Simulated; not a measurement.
# The Bi2Se3 quintuple layer monolayer between two gates

Aim: charge, voltage and capacitance of the Bi2Se3 quintuple layer monolayer in a field-effect set-up.

Program: an electronic-structure code. Level of theory: plane-wave DFT, PBE-D3(BJ), built-in PAW. Results are calculated unless marked as measured.

## (1) Set-up

The cell holds 5 atoms: 3 Se and 2 Bi. Its edges and angles: a = 4.190 Å, b = 4.190 Å, c = 45.400 Å, α = 90.0°, β = 90.0°, γ = 120.0°. Vacuum lies along c.

## (2) Relaxation

The starting cell is a guess, so the in-plane lattice and the atoms are relaxed first, with the slab cut off from its images along the normal.

File input.yaml:

```yaml
crystal:
  lattice:
    - [4.19, 0.0, 0.0]
    - [-2.095, 3.6286464419, 0.0]
    - [0.0, 0.0, 45.4000000022]
  atoms:
    - { symbol: Se, position: [0.3333333333, 0.6666666667, 0.4207048458] }
    - { symbol: Bi, position: [0.6666666667, 0.3333333333, 0.4570484581] }
    - { symbol: Se, position: [0.0, 0.0, 0.5] }
    - { symbol: Bi, position: [0.3333333333, 0.6666666667, 0.5429515419] }
    - { symbol: Se, position: [0.6666666667, 0.3333333333, 0.5792951542] }
  periodic: [true, true, false]
kpoints:
  mp_grid: { grid: [12, 12, 1] }
hamiltonian:
  xc: pbe
  dispersion: d3bj
scf:
  occupations: { method: fermi_dirac, width: 0.05 }
  convergence: { dr2_threshold: 1.0e-09 }
relax:
  f_tol: 0.004
  max_steps: 90
  cell: {}
output:
  write_potential: true
  write_density: true
  volumetric_format: npy
```

On the command line:

```console
$ dft run input.yaml --threads 4 --pin off --max-ram 16384MiB --backend cpu --events-out ev --progress --plain --runs-dir out
```

Numbers of over 12 decimals in the logs are rounded to 6 here.

The program printed:

```text
Warning: relax.cell: scf.convergence.dr2_threshold = 1e-9 eV is looser than the 1.69010275792e-10 eV advised for a relaxation that steers and ends on the stress (1e-10 eV for each atom of the cell: 5, times the square of relax.cell.stress_2d_tol = 0.05 N/m over 17.2 Å (the atoms' height at the walk's start and 5 Å past either face), 2.907e-2 GPa, over a crystal's default 0.05). What an SCF threshold leaves in a stress goes as its square root, and in the free energy as the threshold itself, and one threshold admits the most on a small cell: [figures from the program's tests cut] Set scf.convergence.dr2_threshold to 1.69010275792e-10 eV or tighter. [rest of the remark cut]
Engine: dft, aarch64-unknown-linux-gnu
Pseudopotentials: kind: paw
Pseudopotential: Se, paw, valence charge 16, recommended cutoff 420 eV (normal), Se.paw
Pseudopotential: Bi, paw, valence charge 15, recommended cutoff 420 eV (normal), Bi.paw
Functional definition: PBE
  parameter kappa = 0.804
  parameter beta = 0.066725
  exchange = pbe_x(kappa = kappa, mu = beta*pi^2/3)
  correlation = pbe_c(beta = beta)
Crystal: 5 atoms, lattice volume = 690.263 Å³
Basis set: ecut = 420 eV, 13285 PW (Γ), exchange–correlation on 60×60×640 points (8 copies of the dense FFT grid, shifted against one another)
Bands: 47, of which v1, the nominal top of the filled ones, is band 39 counted from 1 (38 counted from 0)
Symmetry: 12 space group operations
Space group: P-3m1 (ITA 164), of the structure as read, at distance tolerance 8.8e-5 Å
k-points: 19 of 144
Non-local potential: Se, projectors of the file, l = 0: 2, l = 1: 2, l = 2: 3, l = 3: 1
Non-local potential: Bi, projectors of the file, l = 0: 2, l = 1: 2, l = 2: 2, l = 3: 2
PAW form: soft (Blöchl's): semilocal exchange-correlation on the pseudo side does not see the compensation charge
PAW one-centre angular grid: Se, 590 points (default); XC on 64 Gauss nodes
PAW one-centre angular grid: Bi, 590 points (default); XC on 64 Gauss nodes
Initial density: superposition of atomic densities (neutral atoms: chi_scale 0, normalization atom), corrected by the library's trained network
Initial wavefunctions: pseudopotential atomic-orbital guess
Functional: x = pbe(κ = 0.804, μ = 0.219515), c = pbe(β = 0.066725)
SCF iter   1: F=—  HF=-41203.750914 eV  |F-HF|=—  |Δ(HF+E_count)|=         —  Δρ=5.71e-4  dr2=3.68e-3  ethr=1.77e-3  ⟨swp⟩=18.8  Hψ=5577  notcnv=0  defer=4
preconditioner: auto → Resta (q_TF=auto, 1.897 Å⁻¹)  ε∞=1.7  [insulator: Δε(μ)=0.983 eV  Ē_g=8.976 eV  σ=0.050 eV  W_gap=1.00  n_scr=92 (ndim 8)  ℏωp=7.5 eV  f_vac=0.765  D(μ)=0.00/eV (n_scr^D=0)  ε∞_Penn≈1.7  vacuum switching on, ρ_ref=5.8e-3 e/Å³]
SCF iter   2: F=—  HF=-41203.753311 eV  |F-HF|=—  |Δ(HF+E_count)|=   2.40e-3  Δρ=3.25e-4  dr2=3.78e-3  ethr=4.72e-6  ⟨swp⟩=4.7  Hψ=2576  notcnv=0  defer=29
SCF iter   3: F=—  HF=-41203.753509 eV  |F-HF|=—  |Δ(HF+E_count)|=   1.98e-4  Δρ=2.83e-4  dr2=3.69e-3  ethr=4.72e-6  ⟨swp⟩=2.0  Hψ=1014  notcnv=0  defer=29
SCF iter   4: F=—  HF=-41203.753277 eV  |F-HF|=—  |Δ(HF+E_count)|=   2.31e-4  Δρ=9.81e-5  dr2=1.42e-4  ethr=4.72e-6  ⟨swp⟩=1.3  Hψ=884  notcnv=0  defer=29
SCF iter   5: F=—  HF=-41203.753369 eV  |F-HF|=—  |Δ(HF+E_count)|=   9.16e-5  Δρ=2.65e-5  dr2=9.45e-6  ethr=1.82e-7  ⟨swp⟩=3.0  Hψ=1235  notcnv=0  defer=29
SCF iter   6: F=—  HF=-41203.753376 eV  |F-HF|=—  |Δ(HF+E_count)|=   6.73e-6  Δρ=8.86e-6  dr2=6.63e-7  ethr=1.21e-8  ⟨swp⟩=3.1  Hψ=1423  notcnv=0  defer=29
SCF iter   7: F=—  HF=-41203.753151 eV  |F-HF|=—  |Δ(HF+E_count)|=   2.25e-4  Δρ=3.29e-6  dr2=1.34e-7  ethr=8.50e-10  ⟨swp⟩=3.1  Hψ=1581  notcnv=0  defer=29
SCF iter   8: F=—  HF=-41203.753151 eV  |F-HF|=—  |Δ(HF+E_count)|=   5.33e-8  Δρ=7.72e-7  dr2=4.43e-9  ethr=1.72e-10  ⟨swp⟩=3.2  Hψ=1768  notcnv=0  defer=29
SCF iter   9: F=-41203.753151 eV  HF=-41203.753151 eV  |F-HF|=1.62e-9  |Δ(HF+E_count)|=   2.11e-8  Δρ=2.32e-7  dr2=3.78e-10  ethr=1.28e-12  ⟨swp⟩=12.6  Hψ=7182  notcnv=0
SCF 1 converged in 9 iterations: F = -41203.753151 eV  dr2 = 3.78e-10
  greatest PAW one-centre occupation: 1.000 electrons in one spin orbital (limit 2), on the Se atom at site 4 (counted from 0), in its partial waves of l = 2
relax step   1: F+E_penalty+E_count = -41203.75315095 eV  Δ(F+E_penalty+E_count) = +0.000e0 eV  max|allowed force component| = 6.557e-1 eV/Å  Δτ_max = 0.0000 Å  P = -2.981 N/m  Ω = 690.263 Å³  fix = [c, alpha, beta]  reactions: c -0.000 N/m  (9 SCF iters, accepted)
Crystal: 5 atoms, lattice volume = 677.643 Å³
Basis set: ecut = 420 eV, 13069 PW (Γ), exchange–correlation on 60×60×640 points (8 copies of the dense FFT grid, shifted against one another)
Initial density: handed on by an earlier stage of this run
Initial wavefunctions: those handed on with the density
iter 1 solved again at ethr=1.10e-4 eV; its pass at ethr=3.10e-3 eV (dr2=8.62e-2 eV) is discarded
SCF iter   1: F=—  HF=-41203.812013 eV  |F-HF|=—  |Δ(HF+E_count)|=         —  Δρ=2.27e-3  dr2=8.76e-2  ethr=1.10e-4  ⟨swp⟩=3.4  Hψ=4970  notcnv=0
preconditioner: auto → Resta (q_TF=auto, 1.903 Å⁻¹)  ε∞=1.7  [insulator: Δε(μ)=0.758 eV  Ē_g=9.347 eV  σ=0.050 eV  W_gap=1.00  n_scr=92 (ndim 8)  ℏωp=7.5 eV  f_vac=0.773  D(μ)=0.00/eV (n_scr^D=0)  ε∞_Penn≈1.7  vacuum switching on, ρ_ref=6.3e-3 e/Å³]
SCF iter   2: F=—  HF=-41203.816479 eV  |F-HF|=—  |Δ(HF+E_count)|=   4.47e-3  Δρ=1.88e-3  dr2=1.50e-1  ethr=1.10e-4  ⟨swp⟩=5.1  Hψ=1817  notcnv=0
SCF iter   3: F=—  HF=-41203.799417 eV  |F-HF|=—  |Δ(HF+E_count)|=   1.71e-2  Δρ=9.85e-4  dr2=1.07e-2  ethr=1.10e-4  ⟨swp⟩=3.7  Hψ=1329  notcnv=0  defer=1
SCF iter   4: F=—  HF=-41203.798595 eV  |F-HF|=—  |Δ(HF+E_count)|=   8.23e-4  Δρ=3.05e-4  dr2=7.19e-4  ethr=1.37e-5  ⟨swp⟩=2.5  Hψ=1376  notcnv=0  defer=4
SCF iter   5: F=—  HF=-41203.798651 eV  |F-HF|=—  |Δ(HF+E_count)|=   5.64e-5  Δρ=9.55e-5  dr2=3.81e-5  ethr=9.22e-7  ⟨swp⟩=3.0  Hψ=1593  notcnv=0  defer=4
SCF iter   6: F=—  HF=-41203.798650 eV  |F-HF|=—  |Δ(HF+E_count)|=   5.39e-7  Δρ=2.41e-5  dr2=3.31e-6  ethr=4.89e-8  ⟨swp⟩=3.0  Hψ=1585  notcnv=0  defer=4
SCF iter   7: F=—  HF=-41203.798428 eV  |F-HF|=—  |Δ(HF+E_count)|=   2.23e-4  Δρ=4.51e-6  dr2=1.26e-7  ethr=4.25e-9  ⟨swp⟩=3.2  Hψ=1512  notcnv=0  defer=4
SCF iter   8: F=—  HF=-41203.798428 eV  |F-HF|=—  |Δ(HF+E_count)|=   1.69e-7  Δρ=1.93e-6  dr2=4.52e-8  ethr=1.62e-10  ⟨swp⟩=2.9  Hψ=1841  notcnv=0  defer=4
SCF iter   9: F=—  HF=-41203.798428 eV  |F-HF|=—  |Δ(HF+E_count)|=   2.03e-8  Δρ=4.49e-7  dr2=1.34e-9  ethr=5.80e-11  ⟨swp⟩=4.0  Hψ=1883  notcnv=0  defer=4
[...]
SCF iter   2: F=—  HF=-41203.854408 eV  |F-HF|=—  |Δ(HF+E_count)|=   2.33e-3  Δρ=1.11e-3  dr2=5.57e-2  ethr=3.28e-5  ⟨swp⟩=4.1  Hψ=1637  notcnv=0
SCF iter   3: F=—  HF=-41203.848345 eV  |F-HF|=—  |Δ(HF+E_count)|=   6.06e-3  Δρ=5.07e-4  dr2=1.58e-3  ethr=3.28e-5  ⟨swp⟩=2.9  Hψ=1247  notcnv=0
SCF iter   4: F=—  HF=-41203.848192 eV  |F-HF|=—  |Δ(HF+E_count)|=   1.52e-4  Δρ=1.17e-4  dr2=7.13e-5  ethr=2.03e-6  ⟨swp⟩=3.2  Hψ=1622  notcnv=0
SCF iter   5: F=—  HF=-41203.848210 eV  |F-HF|=—  |Δ(HF+E_count)|=   1.79e-5  Δρ=4.29e-5  dr2=8.74e-6  ethr=9.14e-8  ⟨swp⟩=2.9  Hψ=1838  notcnv=0
SCF iter   6: F=—  HF=-41203.848224 eV  |F-HF|=—  |Δ(HF+E_count)|=   1.38e-5  Δρ=1.05e-5  dr2=7.34e-7  ethr=1.12e-8  ⟨swp⟩=2.8  Hψ=1307  notcnv=0
SCF iter   7: F=—  HF=-41203.847993 eV  |F-HF|=—  |Δ(HF+E_count)|=   2.32e-4  Δρ=2.65e-6  dr2=5.05e-8  ethr=9.41e-10  ⟨swp⟩=2.9  Hψ=1462  notcnv=0
SCF iter   8: F=—  HF=-41203.847993 eV  |F-HF|=—  |Δ(HF+E_count)|=   5.75e-8  Δρ=1.11e-6  dr2=6.41e-9  ethr=6.47e-11  ⟨swp⟩=3.0  Hψ=1839  notcnv=0
SCF iter   9: F=-41203.847993 eV  HF=-41203.847993 eV  |F-HF|=1.04e-9  |Δ(HF+E_count)|=   2.49e-8  Δρ=2.09e-7  dr2=2.97e-10  ethr=1.28e-12  ⟨swp⟩=12.4  Hψ=6788  notcnv=0
SCF 3 converged in 9 iterations: F = -41203.847993 eV  dr2 = 2.97e-10
relax step   3: F+E_penalty+E_count = -41203.84799268 eV  Δ(F+E_penalty+E_count) = -4.956e-2 eV  max|allowed force component| = 8.734e-3 eV/Å  Δτ_max = 0.0973 Å  P = -0.456 N/m  Ω = 675.379 Å³  energy of the carried Pulay correction = +4.176e-4 eV  fix = [c, alpha, beta]  reactions: c -0.000 N/m  (9 SCF iters, accepted)
[...]
relax step   4: F+E_penalty+E_count = -41203.84989435 eV  Δ(F+E_penalty+E_count) = -1.902e-3 eV  max|allowed force component| = 6.914e-3 eV/Å  Δτ_max = 0.0114 Å  P = -0.154 N/m  Ω = 670.736 Å³  energy of the carried Pulay correction = +5.497e-4 eV  fix = [c, alpha, beta]  reactions: c -0.000 N/m  (7 SCF iters, accepted)
[...]
relax step   5: F+E_penalty+E_count = -41203.85014262 eV  Δ(F+E_penalty+E_count) = -2.483e-4 eV  max|allowed force component| = 1.090e-3 eV/Å  Δτ_max = 0.0033 Å  P = -0.009 N/m  Ω = 668.833 Å³  energy of the carried Pulay correction = +6.042e-4 eV  fix = [c, alpha, beta]  reactions: c -0.000 N/m  (7 SCF iters, accepted)
Initial wavefunctions: pseudopotential atomic-orbital guess (no wavefunctions were taken with the density)
iter 1 solved again at ethr=5.95e-7 eV; its pass at ethr=3.10e-3 eV (dr2=4.64e-4 eV) is discarded
SCF iter   1: F=—  HF=-41203.849440 eV  |F-HF|=—  |Δ(HF+E_count)|=         —  Δρ=1.62e-5  dr2=3.43e-7  ethr=5.95e-7  ⟨swp⟩=5.5  Hψ=8641  notcnv=0
eigensolver tolerance schedule: the retry pair's looser diagonalisation over-reported the residual by 1352.03 of it (diagonalisation noise at 0.35 of the residual, at the tolerance the schedule requests for it); recorded, not acted on — ethr = c·dr2/N_el stays at c = 1.0e-1
preconditioner: auto → Resta (q_TF=auto, 1.907 Å⁻¹)  ε∞=1.7  [insulator: Δε(μ)=0.943 eV  Ē_g=9.236 eV  σ=0.050 eV  W_gap=1.00  n_scr=92 (ndim 8)  ℏωp=7.6 eV  f_vac=0.768  D(μ)=0.00/eV (n_scr^D=0)  ε∞_Penn≈1.7  vacuum switching on, ρ_ref=6.2e-3 e/Å³]
SCF iter   2: F=—  HF=-41203.849497 eV  |F-HF|=—  |Δ(HF+E_count)|=   5.72e-5  Δρ=7.72e-6  dr2=9.31e-8  ethr=4.40e-10  ⟨swp⟩=5.2  Hψ=2932  notcnv=0
SCF iter   3: F=—  HF=-41203.849497 eV  |F-HF|=—  |Δ(HF+E_count)|=   1.24e-7  Δρ=2.94e-6  dr2=3.71e-7  ethr=1.19e-10  ⟨swp⟩=2.8  Hψ=1743  notcnv=0  recentre
SCF iter   4: F=—  HF=-41203.849497 eV  |F-HF|=—  |Δ(HF+E_count)|=   3.70e-8  Δρ=1.57e-6  dr2=1.41e-8  ethr=1.19e-10  ⟨swp⟩=3.0  Hψ=1391  notcnv=0
SCF iter   5: F=-41203.849497 eV  HF=-41203.849497 eV  |F-HF|=1.38e-9  |Δ(HF+E_count)|=   1.39e-9  Δρ=7.20e-7  dr2=8.13e-10  ethr=1.28e-12  ⟨swp⟩=15.5  Hψ=7812  notcnv=0
SCF 6 converged in 5 iterations: F = -41203.849497 eV  dr2 = 8.13e-10
relax step   6: F+E_penalty+E_count = -41203.84949729 eV  Δ(F+E_penalty+E_count) = +6.453e-4 eV  max|allowed force component| = 9.917e-4 eV/Å  Δτ_max = 0.0000 Å  P = -0.007 N/m  Ω = 668.833 Å³  fix = [c, alpha, beta]  reactions: c -0.000 N/m  stress off target by 6.97e-3 N/m on what of the cell is left free  SCF on the basis re-selected at this cell (its energy is not comparable with the rows above)  (5 SCF iters)
basis re-selected at this cell: Δ(F+E_penalty+E_count) = +6.453e-4 eV, ΔP = +0.002 N/m vs the last step (what re-selecting the basis moved, of the pressure what is left beyond the Pulay correction that the steps carried, after the strain that the cell walked since its last selection, with what the two solves' SCF thresholds leave and, on support functions, any second-order correction that the steps lacked; it is no m [...]
WARN: The output density's exchange-correlation potential varies sharply where the density is thin. Do not read a vacuum level from v_tot or v_xc, or from such a field of the output density. On a cell that repeats whose density bears no net charge and no dipole along the vacuum's axis use v_es (v_loc + v_h of the components); under efield.dipole_correction with no amplitude use v_es + v_field, which holds any externa [...]
SCF converged after 5 iterations
Free energy (F): -41203.849497 eV
Harris-Foulkes:  -41203.849497 eV  (|F-HF|=1.38e-9)
Internal energy: -41203.849491 eV  (E = F + TS)
E sigma→0 (E₀):  -41203.849494 eV
Entropy (-TS):   -0.000006 eV (-0.001 meV/atom)
Fermi energy:    -5.389243 eV
--- Per-component energies (eV) ---
  E_band       = -2462.319123
  E_kinetic    = 956.969771
  E_local      = -322819.797017  (includes V_loc(G=0)·N_el)
  E_nonlocal   = -663.350613
  E_hartree    = 160281.234455
  E_xc         = -616.426536
  E_vxc        = -584.026853  (∫ρ·V_xc dr)
  E_paw        = -27059.083797  (= ΣΔE_a)
  E_vpaw       = 85.414146  (= ΣTr[D̂ρ^β])
  E_aug_tail   = -0.002637  (compensation charges beyond the density's cutoff)
  E_ewald      = 148718.200762
  E_disp       = -1.593879  (pairwise vdW)
  E_smearing   = -0.000006  (= −TS)
  E_closure    = -0.000000  (closes the sum)
  Σ components = -41203.849497   (vs F -41203.849497, Δ=0.00e0)
--- Forces (eV/Å), atoms counted from 1 ---
  atom   1  Se    -0.00000000     0.00000000     0.00010131
  atom   2  Bi     0.00000000    -0.00000000    -0.00099172
  atom   3  Se     0.00000000     0.00000000     0.00000000
  atom   4  Bi    -0.00000000     0.00000000     0.00099172
  atom   5  Se    -0.00000000    -0.00000000    -0.00010131
  max |Σ_I F_I| component: 4.63e-18 eV/Å
--- 2D stress c σ (N/m, compression-positive) ---
       -0.006971      -0.000000      -0.000000
       -0.000000      -0.006971      -0.000000
       -0.000000      -0.000000      -0.000000
  P = ½ c Tr σ = -0.0070 N/m
--- Band table (eV; the first three rows and the last of 19) ---
  k-point 0: bands = [... 35 lower, -6.6842, -6.5792, -6.5792, -6.2997, -4.9975, -3.7494, -3.7494, -3.2412, ... 4 higher]
  k-point 1: bands = [... 35 lower, -7.0251, -6.5437, -6.3462, -5.9964, -4.5628, -3.9946, -3.6369, -3.0261, ... 4 higher]
  k-point 2: bands = [... 35 lower, -7.2417, -6.5330, -6.2744, -6.0087, -4.2707, -3.4766, -3.3966, -3.0632, ... 4 higher]
  k-point 18: bands = [... 35 lower, -8.2294, -7.2684, -6.3458, -6.3458, -3.6362, -2.8336, -2.8336, -1.5756, ... 4 higher]
  the weakly bound empty levels are not read free of the cell's end (no_gap_told)
--- Relaxed structure (5 steps of the walk, 5 accepted, 1 SCFs on fresh bases) ---
  F+E_penalty+E_count = -41203.84949729 eV   max|allowed force component| = 9.917e-4 eV/Å   (the final SCF, on the basis selected at the relaxed cell)
  cell:  # Å, volume = 668.8326 Å³
    - [4.124445, 0.0, 0]
    - [-2.062222, 3.571874, 0]
    - [0, 0, 45.4000000022]
  atoms:
    - { symbol: Se, position: [0.333333, 0.666667, 0.422527] }
    - { symbol: Bi, position: [0.666667, 0.333333, 0.457320] }
    - { symbol: Se, position: [0, 0, 0.5] }
    - { symbol: Bi, position: [0.333333, 0.666667, 0.542680] }
    - { symbol: Se, position: [0.666667, 0.333333, 0.577473] }
```

It took 49 s on 4 threads of Arm Neoverse V2, shared host; peak memory 1.4 GiB.

Relaxation path:

```
step  energy less that of the first step (eV)  largest force component (eV/Å)  volume (Å³)
   1                                   0.0000                          0.6557       690.26
   2                                  -0.0453                          0.5673       677.64
   3                                  -0.0948                          0.0087       675.38
   4                                  -0.0967                          0.0069       670.74
   5                                  -0.0970                          0.0011       668.83
  6*                                  -0.0963                          0.0010       668.83
```

Relaxation steps marked * repeat the geometry before them on a plane-wave basis chosen anew for their cell, so energy and pressure can jump there.

The run keeps the 12 symmetry operations that it works with, so distortions that break them were not tested.

```
cell as run  before  after  change
      a (Å)   4.190  4.124  -1.6 %
      b (Å)   4.190  4.124  -1.6 %
```

The atoms that moved most (Å, along periodic axes as changes of fractional coordinates times the final cell, across vacuum about the mean position):

```
atom     dx     dy      dz  length
 Se1  0.000  0.000   0.083   0.083
 Se5  0.000  0.000  -0.083   0.083
 Bi4  0.000  0.000  -0.012   0.012
 Bi2  0.000  0.000   0.012   0.012
```

Final coordinates:

```xyz
5
Lattice="4.1244 0.0000 0.0000 -2.0622 3.5719 0.0000 0.0000 0.0000 45.4000" Properties=species:S:1:pos:R:3
Se    0.0000    2.3812   19.1827
Bi    2.0622    1.1906   20.7623
Se    0.0000    0.0000   22.7000
Bi    0.0000    2.3812   24.6377
Se    2.0622    1.1906   26.2173
```

The lattice constant a goes from 4.190 to 4.124 Å.

(Continued in part 2 of 4.)

[Logs are printed without paths, hosts, clocks, repeated set-up lines and the standing remarks that a program may print on its own settings, such as how far it seeks lower states.]

[Hosts, paths, dates, database ids (printed as entryN), source tags and the programs' standing remarks are cut or masked in the printed files.]

[Maps of the electrostatic potential energy from the program leave out the sawtooth potential of an applied field or a dipole correction, so their vacuum need not be flat; planar profiles and work functions include it.]
